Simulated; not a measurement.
# Simulated STM of Ir(110)-(1x3)-O, hollow site, part 2 of 4

What would an STM show on Ir(110)-(1x3)-O, hollow site at several biases?

Plane-wave DFT, PBE-D3(BJ), built-in PAW (the session's first sound run).

So far, work function, upper face (eV): step 2 (relaxing the slab) 5.07.

### Step 3. Band densities for the images

This step: plane-wave DFT, PBE-D3(BJ), built-in PAW; Tersoff-Hamann images.

In the Tersoff-Hamann model the current follows the density of the states between the Fermi level and the bias, at the tip's place. That density is a faint tail, so the mesh is dense, empty bands are added and converged tightly, and narrow windows give the spectrum.

File input.yaml:

```yaml
crystal:
  lattice:
    - [11.52, 0.0, 0.0]
    - [0.0, 2.7152900398, 0.0]
    - [0.0, 0.0, 22.9305800795]
  atoms:
    - { symbol: Ir, position: [1.7e-09, 0.0, 0.3706840372] }
    - { symbol: Ir, position: [0.3333333317, 0.0, 0.3706840372] }
    - { symbol: Ir, position: [0.6666666667, 0.0, 0.3706840372] }
    - { symbol: Ir, position: [0.1666666667, 0.5, 0.4298907828] }
    - { symbol: Ir, position: [0.5000000017, 0.5, 0.4298907828] }
    - { symbol: Ir, position: [0.8333333317, 0.5, 0.4298907828] }
    - { symbol: Ir, position: [-0.0002818381, 0.0, 0.4851962539] }
    - { symbol: Ir, position: [0.3336151714, 0.0, 0.4851962539] }
    - { symbol: Ir, position: [0.6666666667, 0.0, 0.4864349109] }
    - { symbol: Ir, position: [0.1666666667, 0.5, 0.5461677697] }
    - { symbol: Ir, position: [0.4976099727, 0.5, 0.5530355606] }
    - { symbol: Ir, position: [0.8357233606, 0.5, 0.5530355606] }
    - { symbol: Ir, position: [0.0003987835, 0.0, 0.6014963509] }
    - { symbol: Ir, position: [0.3329345499, 0.0, 0.6014963509] }
    - { symbol: Ir, position: [0.6666666667, 0.0, 0.6007433361] }
    - { symbol: O, position: [0.1666666667, 0.5, 0.6330699188] }
kpoints:
  mp_grid: { grid: [6, 22, 1] }
hamiltonian:
  xc: pbe
  dispersion: d3bj
scf:
  occupations: { method: fermi_dirac, width: 0.05 }
  convergence: { dr2_threshold: 1.0e-09 }
  n_extra_bands: 31
efield:
  axis: 3
  dipole_correction: true
  ramp_position: 0.97
  ramp_width: 0.06
output:
  band_densities:
    - { e_range: [-0.05, 0] }
    - { e_range: [-0.4, 0] }
    - { e_range: [-1.2, 0] }
    - { e_range: [0, 0.05] }
    - { e_range: [0, 0.4] }
    - { e_range: [0, 1.2] }
    - { e_range: [-2.0, -1.8] }
    - { e_range: [-1.8, -1.6] }
    - { e_range: [-1.6, -1.4] }
    - { e_range: [-1.4, -1.2] }
    - { e_range: [-1.2, -1.0] }
    - { e_range: [-1.0, -0.8] }
    - { e_range: [-0.8, -0.6] }
    - { e_range: [-0.6, -0.4] }
    - { e_range: [-0.4, -0.2] }
    - { e_range: [-0.2, 0.0] }
    - { e_range: [0.0, 0.2] }
    - { e_range: [0.2, 0.4] }
    - { e_range: [0.4, 0.6] }
    - { e_range: [0.6, 0.8] }
    - { e_range: [0.8, 1.0] }
    - { e_range: [1.0, 1.2] }
    - { e_range: [1.2, 1.4] }
    - { e_range: [1.4, 1.6] }
    - { e_range: [1.6, 1.8] }
    - { e_range: [1.8, 2.0] }
  band_residual_tolerance: 0.0001
  dos: { projected: true, e_range: [-5, 4] }
  write_potential: true
  write_density: true
  volumetric_format: npy
```

On the command line:

```
$ dft run input.yaml --threads 4 --pin off --max-ram 12288MiB --backend cpu --events-out ev --progress --plain --runs-dir out
```

Numbers of over 12 decimals in the logs are rounded to 6 here.

Log:

```text
[...]
Crystal: 16 atoms, lattice volume = 717.272 Å³
Basis set: ecut = 420 eV, 14111 PW (Γ)
Bands: 162, of which v1, the nominal top of the filled ones, is band 131 counted from 1 (130 counted from 0)
Symmetry: 4 space group operations
[...]
k-points: 48 of 132
[...]
SCF iter   1: F=—  HF=-179591.496846 eV  |F-HF|=—  |Δ(HF+E_count)|=         —  Δρ=1.28e-2  dr2=1.44e1  ethr=1.77e-3  p=-0.107 e·Å  D=-2.70e-2 V/Å  ΔV_dip=0.62 eV  dr2_dipole=4.86e0  V_vac-E_F(+/−)=5.17/4.55 eV  ⟨swp⟩=8.3  Hψ=33059  notcnv=0  defer=361
[...]
SCF iter  13: F=-179591.289991 eV  HF=-179591.289991 eV  |F-HF|=7.57e-10  |Δ(HF+E_count)|=   2.53e-9  Δρ=1.06e-7  dr2=1.56e-10  ethr=1.00e-12  p=-0.049 e·Å  D=-1.25e-2 V/Å  ΔV_dip=0.29 eV  dr2_dipole=3.14e-12  V_vac-E_F(+/−)=5.06/4.77 eV  ⟨swp⟩=24.2  Hψ=29307  notcnv=0
the search or the solves at the SCF's close seem to have found levels that the self-consistency loop had missed (the run counts 1). By its estimate they hold under 1e-12 electrons; where the run keeps them, the occupations were computed again with them
SCF 1 converged in 13 iterations: F = -179591.289991 eV  dr2 = 1.56e-10
[...]
NSCF: frozen V_eff on 22 k-points
efield: sawtooth ramp at fractional position 0.9700 (kept from the solve that this one continues, or follows in the run), width 0.0600; the density the first Hamiltonian is built on has a dipole p = -0.049 e·Å; the dipole correction subtracts the counter field D = -1.25e-2 V/Å, which shifts the + side's vacuum level by +0.29 eV against the − side's; the planar-averaged density in the ramp window peaks in size at 3.4e-6 e/Å³
WARN: The output density's exchange-correlation potential varies sharply where the density is thin. Do not read a vacuum level from v_tot or v_xc, or from such a field of the output density. On a cell that repeats whose density bears no net charge and no dipole along the vacuum's axis use v_es (v_loc + v_h of the components); under efield.dipole_correction with no amplitude use v_es + v_field, which holds any externa [...]
SCF converged after 13 iterations
Free energy (F): -179591.289991 eV
[...]
Internal energy: -179591.106417 eV  (E = F + TS)
E sigma→0 (E₀):  -179591.198204 eV
Entropy (-TS):   -0.183574 eV (-11.473 meV/atom)
Fermi energy:    4.284439 eV
Dipole field:    D = -0.012476 V/Å  (p = -0.049454 e·Å, saw-weighted, corrected)
Work function:   Φ+ = 5.0555 eV   Φ− = 4.7694 eV
[...]
--- Band table (eV; the first three rows and the last of 48) ---
  k-point 0: bands = [... 127 lower, 3.7698, 3.8842, 3.9089, 3.9259, 4.0446, 4.3135, 4.3296, 4.4179, ... 27 higher]
  k-point 1: bands = [... 127 lower, 3.6394, 3.8346, 3.8645, 4.1011, 4.1295, 4.2567, 4.3066, 4.3606, ... 27 higher]
  k-point 2: bands = [... 127 lower, 3.7003, 3.7130, 3.7960, 4.0790, 4.1965, 4.1980, 4.3429, 4.3959, ... 27 higher]
  k-point 47: bands = [... 127 lower, 4.8410, 4.9253, 5.1684, 5.1955, 5.2104, 5.2233, 5.2557, 5.2717, ... 27 higher]
--- Band densities, each state counted as filled ---
  window                                       electrons  max residual (eV)  cut levels
  e_range: [-0.05, 0]                           1.166667             3.2e-6           1
  e_range: [-0.4, 0]                            7.984848             3.2e-6           0
  e_range: [-1.2, 0]                           22.409091             3.2e-6           0
  e_range: [0, 0.05]                            0.878788             7.0e-6           0
  e_range: [0, 0.4]                             8.272727             2.0e-5           0
  e_range: [0, 1.2]                            25.378788             3.1e-5           0
  e_range: [-2, -1.8]                           4.545455             1.3e-6           0
  e_range: [-1.8, -1.6]                         3.500000             1.3e-6           0
  e_range: [-1.6, -1.4]                         3.621212             1.3e-6           0
  e_range: [-1.4, -1.2]                         3.954545             1.2e-6           0
  e_range: [-1.2, -1]                           3.651515             1.6e-6           0
  e_range: [-1, -0.8]                           4.000000             1.5e-6           0
  e_range: [-0.8, -0.6]                         3.500000             1.4e-6           0
  e_range: [-0.6, -0.4]                         3.272727             1.9e-6           0
  e_range: [-0.4, -0.2]                         3.136364             1.8e-6           0
  e_range: [-0.2, 0]                            4.848485             3.2e-6           0
  e_range: [0, 0.2]                             3.863636             2.0e-5           0
  e_range: [0.2, 0.4]                           4.409091             1.6e-5           0
  e_range: [0.4, 0.6]                           4.515152             3.1e-5           0
  e_range: [0.6, 0.8]                           4.727273             3.1e-5           0
  e_range: [0.8, 1]                             4.469697             2.9e-5           0
  e_range: [1, 1.2]                             3.393939             2.3e-5           0
  e_range: [1.2, 1.4]                           1.893939             2.2e-5           0
  e_range: [1.4, 1.6]                           1.378788             1.6e-5           0
  e_range: [1.6, 1.8]                           0.742424             1.6e-5           0
  e_range: [1.8, 2]                             1.075758             1.8e-5           0
```

Elapsed: 8.2 min, on 4 threads of Arm Neoverse V1, shared host; peak memory 6.4 GiB.

This step gave:

| Quantity | Value |
| --- | --- |
| energy at zero smearing | -179591.1982 eV |
| work function, upper face | 5.055 eV |
| work function, lower face | 4.769 eV |
| dipole along the normal | -0.04945 e·Å |
| decay constant at -0.05 V | 1.238 Å⁻¹ |
| decay constant at -0.4 V | 1.255 Å⁻¹ |
| decay constant at -1.2 V | 1.282 Å⁻¹ |
| decay constant at +0.05 V | 1.192 Å⁻¹ |
| decay constant at +0.4 V | 1.171 Å⁻¹ |
| decay constant at +1.2 V | 1.162 Å⁻¹ |
| step between the vacuum levels | 0.2861 eV |

Tip height over the top atom over a1 and a2. Constant current at the density 1.085e-06 e/Å^3, sample bias +0.05 V.

Values in Å, 12 rows by 16 columns, each cell a mean:
```
3.52 3.39 3.24 3.25 3.41 3.53 3.55 3.49 3.48 3.57 3.65 3.63 3.54 3.47 3.51 3.56
3.52 3.39 3.24 3.25 3.41 3.53 3.55 3.49 3.48 3.57 3.65 3.63 3.54 3.46 3.51 3.56
3.52 3.39 3.24 3.26 3.41 3.53 3.55 3.48 3.47 3.57 3.65 3.63 3.54 3.46 3.51 3.55
3.51 3.38 3.24 3.26 3.41 3.53 3.54 3.48 3.47 3.57 3.65 3.63 3.53 3.46 3.50 3.55
3.51 3.38 3.24 3.26 3.41 3.52 3.54 3.48 3.47 3.57 3.65 3.63 3.53 3.46 3.50 3.55
3.51 3.38 3.24 3.26 3.41 3.52 3.54 3.48 3.47 3.57 3.65 3.63 3.53 3.45 3.50 3.55
3.51 3.38 3.24 3.26 3.41 3.52 3.54 3.48 3.47 3.57 3.65 3.63 3.53 3.46 3.50 3.55
3.51 3.38 3.24 3.26 3.41 3.52 3.54 3.48 3.47 3.57 3.65 3.63 3.53 3.46 3.50 3.55
3.52 3.38 3.24 3.26 3.41 3.53 3.55 3.48 3.47 3.57 3.65 3.63 3.54 3.46 3.51 3.55
3.52 3.39 3.24 3.26 3.41 3.53 3.55 3.49 3.48 3.57 3.65 3.63 3.54 3.46 3.51 3.56
3.52 3.39 3.24 3.25 3.41 3.53 3.55 3.49 3.48 3.57 3.65 3.63 3.54 3.47 3.51 3.56
3.52 3.39 3.24 3.25 3.41 3.53 3.55 3.49 3.48 3.57 3.65 3.63 3.54 3.47 3.51 3.56
```
Columns: a1 from 0 to 0.975; rows upwards: a2 from 0 to 0.95.

Tip height over the top atom over a1 and a2. Constant current at the density 1.445e-05 e/Å^3, sample bias +0.4 V.

Ten even steps from '_' (2.90 Å) to '@' (3.78 Å):
```
**++--..____..--++**********##%%@@@@@@@@@@%%##********
**++--..____..--++**********##%%@@@@@@@@@@%%##********
**++--..____..--++**********##%%@@@@@@@@@@%%##********
**++--..____..--++**********##%%@@@@@@@@@@%%##********
**++--..____..--++**********##%%@@@@@@@@%%%%##********
**++--..____..--++**********##%%@@@@@@@@%%%%##********
**++--..____..--++**********##%%@@@@@@@@%%%%##********
++==--..____..--++**********##%%@@@@@@@@%%%%##********
++==--..____..--++**********##%%@@@@@@@@%%%%##********
++==--..____..--++**********##%%@@@@@@@@%%%%##********
++==--..____..--++**********##%%@@@@@@@@%%%%##********
++==--..____..--++**********##%%@@@@@@@@%%%%##********
**++--..____..--++**********##%%@@@@@@@@%%%%##********
**++--..____..--++**********##%%@@@@@@@@%%%%##********
**++--..____..--++**********##%%@@@@@@@@%%%%##********
**++--..____..--++**********##%%@@@@@@@@@@%%##********
**++--..____..--++**********##%%@@@@@@@@@@%%##********
**++--..____..--++**********##%%@@@@@@@@@@%%##********
**++--..____..--++**********##%%@@@@@@@@@@%%##********
**++--..____::--++**********##%%@@@@@@@@@@%%##********
```
Columns: a1 from 0 to 0.975; rows upwards: a2 from 0 to 0.95.

Tip height over the top atom over a1 and a2. Constant current at the density 3.582e-05 e/Å^3, sample bias +1.2 V.

Ten even steps from '0' (3.35 Å) to '9' (3.68 Å):
```
542100134554323689997532345
542100124554323689997532345
542100124554323689997432345
542100124544223589987432345
432100124443223579986422344
432100123443223579986422344
432000123443223578986422244
432000123443223578986421234
432000123443213578986421234
432000123443213578986421234
432000123443213578986421234
432000123443223578986421234
432000123443223578986422244
432100123443223579986422344
432100124443223579986422344
542100124544223589987432345
542100124554323689997432345
542100124554323689997532345
542100134554323689997532345
542100134554323689997532345
```
Columns: a1 from 0 to 0.975; rows upwards: a2 from 0 to 0.95.

Tip height over the top atom over a1 and a2. Constant current at the density 8.292e-07 e/Å^3, sample bias -0.05 V.

Values in Å, 12 rows by 16 columns, each cell a mean:
```
3.46 3.32 3.15 3.17 3.34 3.47 3.51 3.49 3.54 3.65 3.71 3.70 3.61 3.51 3.49 3.51
3.46 3.31 3.15 3.17 3.34 3.47 3.50 3.49 3.53 3.64 3.71 3.70 3.61 3.50 3.49 3.50
3.45 3.31 3.14 3.16 3.33 3.46 3.50 3.48 3.53 3.64 3.71 3.69 3.61 3.50 3.48 3.50
3.44 3.30 3.14 3.15 3.33 3.46 3.49 3.47 3.52 3.63 3.71 3.69 3.60 3.49 3.48 3.49
3.44 3.30 3.13 3.15 3.32 3.45 3.48 3.47 3.52 3.63 3.70 3.69 3.60 3.48 3.47 3.49
3.44 3.29 3.13 3.14 3.32 3.45 3.48 3.46 3.51 3.63 3.70 3.69 3.59 3.48 3.47 3.48
3.44 3.29 3.13 3.14 3.32 3.45 3.48 3.46 3.51 3.63 3.70 3.69 3.60 3.48 3.47 3.48
3.44 3.30 3.13 3.15 3.33 3.46 3.49 3.47 3.52 3.63 3.70 3.69 3.60 3.49 3.47 3.49
3.45 3.30 3.14 3.16 3.33 3.46 3.49 3.48 3.52 3.64 3.71 3.69 3.60 3.49 3.48 3.49
3.45 3.31 3.15 3.16 3.34 3.47 3.50 3.48 3.53 3.64 3.71 3.70 3.61 3.50 3.49 3.50
3.46 3.32 3.15 3.17 3.34 3.47 3.51 3.49 3.54 3.65 3.71 3.70 3.61 3.51 3.49 3.51
3.46 3.32 3.16 3.17 3.34 3.47 3.51 3.49 3.54 3.65 3.72 3.70 3.61 3.51 3.50 3.51
```
Columns: a1 from 0 to 0.975; rows upwards: a2 from 0 to 0.95.

Density over a1 and a2. Constant height 3.5 Å over the top atom, sample bias +1.2 V.

Values in units of 1e-5 e/Å³, 12 rows by 16 columns, each cell a mean:
```
3.7 3.1 2.6 2.7 3.2 3.8 3.7 3.3 3.4 4.5 5.4 5.2 4.1 3.2 3.4 3.8
3.7 3.1 2.7 2.7 3.2 3.7 3.6 3.2 3.4 4.4 5.4 5.1 4.0 3.2 3.3 3.7
3.6 3.1 2.7 2.7 3.2 3.6 3.6 3.2 3.3 4.3 5.3 5.0 4.0 3.2 3.3 3.7
3.5 3.0 2.7 2.7 3.1 3.5 3.5 3.1 3.3 4.2 5.1 4.9 3.9 3.1 3.2 3.6
3.5 3.0 2.7 2.7 3.1 3.5 3.4 3.1 3.2 4.2 5.1 4.8 3.8 3.1 3.2 3.5
3.4 3.0 2.7 2.7 3.1 3.5 3.4 3.0 3.2 4.2 5.0 4.8 3.8 3.0 3.1 3.5
3.4 3.0 2.7 2.7 3.1 3.5 3.4 3.1 3.2 4.2 5.0 4.8 3.8 3.1 3.2 3.5
3.5 3.0 2.7 2.7 3.1 3.5 3.5 3.1 3.3 4.2 5.1 4.9 3.9 3.1 3.2 3.5
3.6 3.1 2.7 2.7 3.1 3.6 3.5 3.1 3.3 4.3 5.2 5.0 3.9 3.1 3.3 3.6
3.6 3.1 2.7 2.7 3.2 3.7 3.6 3.2 3.4 4.4 5.3 5.1 4.0 3.2 3.3 3.7
3.7 3.1 2.6 2.7 3.2 3.7 3.7 3.2 3.4 4.4 5.4 5.2 4.1 3.2 3.4 3.8
3.7 3.1 2.6 2.7 3.2 3.8 3.7 3.3 3.4 4.5 5.5 5.2 4.1 3.2 3.4 3.8
```
Columns: a1 from 0 to 0.975; rows upwards: a2 from 0 to 0.95.

Local density of states 4 A over the top atom against energy, zero at the Fermi level; values in e/(Å³ eV):

```tsv
energy (eV)	mean over the cell	over O (atom 16)	over Ir (atom 13)
-1.90	6.9e-7	2.4e-7	6.0e-7
-1.70	7.6e-7	3.2e-7	7.5e-7
-1.50	1.7e-6	4.2e-7	1.6e-6
-1.30	1.6e-6	6.0e-7	2.0e-6
-1.10	1.1e-6	3.4e-7	1.2e-6
-0.90	2.5e-6	1.0e-6	2.7e-6
-0.70	2.0e-6	1.4e-6	2.2e-6
-0.50	1.7e-6	9.2e-7	2.4e-6
-0.30	1.8e-6	1.2e-6	3.1e-6
-0.10	5.4e-6	2.2e-6	5.5e-6
-0.03	4.8e-6	2.2e-6	4.4e-6
0.03	6.6e-6	3.6e-6	7.0e-6
0.10	1.3e-5	2.8e-6	9.8e-6
0.30	9.6e-6	3.4e-6	8.6e-6
0.50	1.1e-5	9.1e-6	1.3e-5
0.70	7.4e-6	5.6e-6	8.8e-6
0.90	6.4e-6	8.6e-6	6.9e-6
1.10	8.4e-6	1.3e-5	1.0e-5
1.30	7.4e-6	1.4e-5	1.0e-5
1.50	7.6e-6	1.2e-5	9.5e-6
1.70	8.9e-6	1.6e-5	1.4e-5
1.90	1.1e-5	1.6e-5	1.4e-5
```

States from -1.2 to 0 eV. The planar mean of the window's density by height over the top atom:

```tsv
height over the top atom (Å)	planar mean of the window's density (e/Å³)
1.50	0.00164
1.75	8.8e-4
2.00	4.7e-4
2.25	2.5e-4
2.50	1.3e-4
2.75	7.1e-5
3.00	3.8e-5
3.25	2.0e-5
3.50	1.1e-5
3.75	5.5e-6
4.00	2.9e-6
4.25	1.5e-6
4.50	8.1e-7
4.75	4.3e-7
5.00	2.2e-7
5.25	1.2e-7
5.50	6.3e-8
5.75	3.3e-8
6.00	1.8e-8
6.25	9.3e-9
6.50	4.9e-9
6.75	2.6e-9
```

Projected DOS per atom over height of the atomic layer and energy from the Fermi level. Layers: Ir3 Ir3 Ir3 Ir3 Ir3 O from below.

Ten even steps from '0' (0.09 states/eV) to '9' (2.11 states/eV), each cell a mean:
```
000000
000000
000000
010000
010000
010100
122321
667562
757571
854571
642460
743451
855451
734361
934381
633352
654563
867573
676562
655563
353552
575653
```
Columns: height of the atomic layer (Å) from 8.5 to 14.5 (not evenly spaced); rows upwards: energy from the Fermi level (eV) from -4.97 to 3.92.

Band density in the ca plane at fractional y = 0.500, with atoms of Ir and O within 0.2 Å of it.

Values in units of 1e-2 Å⁻³, 13 rows by 16 columns, each cell a mean:
```
0.0 0.1 0.1 0.2 0.1 0.1 0.2 0.1 0.1 0.0 0.0 0.0 0.0 0.0 0.0 0.0
0.0 0.1 0.1 1.4 1.1 0.2 1.5 0.7 0.0 0.0 0.0 0.0 0.0 0.0 0.0 0.0
0.0 0.0 0.1 1.6 1.3 0.2 1.6 0.8 0.1 0.0 0.0 0.0 0.0 0.0 0.0 0.0
0.0 0.1 0.1 0.2 0.2 0.1 0.2 0.1 0.1 0.0 0.0 0.0 0.0 0.0 0.0 0.0
0.0 0.1 0.2 0.1 0.1 0.1 0.1 0.1 0.1 0.1 0.0 0.0 0.0 0.0 0.0 0.0
0.0 0.1 0.1 0.9 0.8 0.1 0.9 0.4 0.1 0.0 0.0 0.0 0.0 0.0 0.0 0.0
0.0 0.0 0.1 1.8 1.5 0.3 1.8 1.0 0.1 0.0 0.0 0.0 0.0 0.0 0.0 0.0
0.0 0.1 0.1 0.7 0.4 0.1 0.7 0.2 0.1 0.0 0.0 0.0 0.0 0.0 0.0 0.0
0.0 0.1 0.1 0.1 0.1 0.1 0.0 0.1 0.1 0.0 0.0 0.0 0.0 0.0 0.0 0.0
0.0 0.1 0.1 0.3 0.3 0.1 0.5 0.1 0.1 0.0 0.0 0.0 0.0 0.0 0.0 0.0
0.0 0.0 0.1 1.4 1.2 0.2 1.5 0.3 0.8 0.1 0.0 0.0 0.0 0.0 0.0 0.0
0.0 0.1 0.1 0.8 0.6 0.2 1.1 0.2 0.3 0.0 0.0 0.0 0.0 0.0 0.0 0.0
0.0 0.1 0.1 0.1 0.1 0.1 0.1 0.1 0.1 0.0 0.0 0.0 0.0 0.0 0.0 0.0
```
Columns run along c (16.0 Å, from fractional 0.27 to 0.97 of the cell), rows up along a (11.5 Å). Atoms in or near the plane, at fractional coordinates: Ir at (0.43, 0.17), Ir at (0.43, 0.50), Ir at (0.43, 0.83), Ir at (0.55, 0.17), Ir at (0.55, 0.50), Ir at (0.55, 0.84), O at (0.63, 0.17).

Band density in the ca plane at fractional y = 0.500, with atoms of Ir and O within 0.2 Å of it.

Ten steps, logarithmic in the rise over the least value, from '0' (0.00 Å⁻³) to '9' (0.20 Å⁻³), each cell a mean:
```
01233333222222222222333332100000000000000000
01123333346642223565323332100000000000000000
00122234579964246798653211000000000000000000
00011125899997369999974110000000000000000000
00111225789986358898863211000000000000000000
00122333468853235786433321100000000000000000
01233443335432233443233332100000000000000000
01234444322233322112333332100000000000000000
01234444322223322222333332100000000000000000
01123433356642234564333332100000000000000000
00112234579964236797643221000000000000000000
00011125899997369999974210000000000000000000
00111225789986358999863110000000000000000000
00123333468853235787533221100000000000000000
01223433234432223443223332100000000000000000
01233333321122221112333332100000000000000000
01223333222222222212333321100000000000000000
01123332245532134554222221000000000000000000
00122223468853247887424652000000000000000000
00111224688885347887437873100000000000000000
00112223678874247887436863100000000000000000
00122333367752136776313431000000000000000000
01123332234432223332333221000000000000000000
01223333321122222112333332100000000000000000
```
Columns run along c (16.0 Å, from fractional 0.27 to 0.97 of the cell), rows up along a (11.5 Å). Atoms in or near the plane, at fractional coordinates: Ir at (0.43, 0.17), Ir at (0.43, 0.50), Ir at (0.43, 0.83), Ir at (0.55, 0.17), Ir at (0.55, 0.50), Ir at (0.55, 0.84), O at (0.63, 0.17).

(Part 2 of 4 ends here.)

[Logs are printed without paths, hosts, clocks, repeated set-up lines and the standing remarks that a program may print on its own settings, such as how far it seeks lower states.]

[Hosts, paths, dates, database ids (printed as entryN), source tags and the programs' standing remarks are cut or masked in the printed files.]
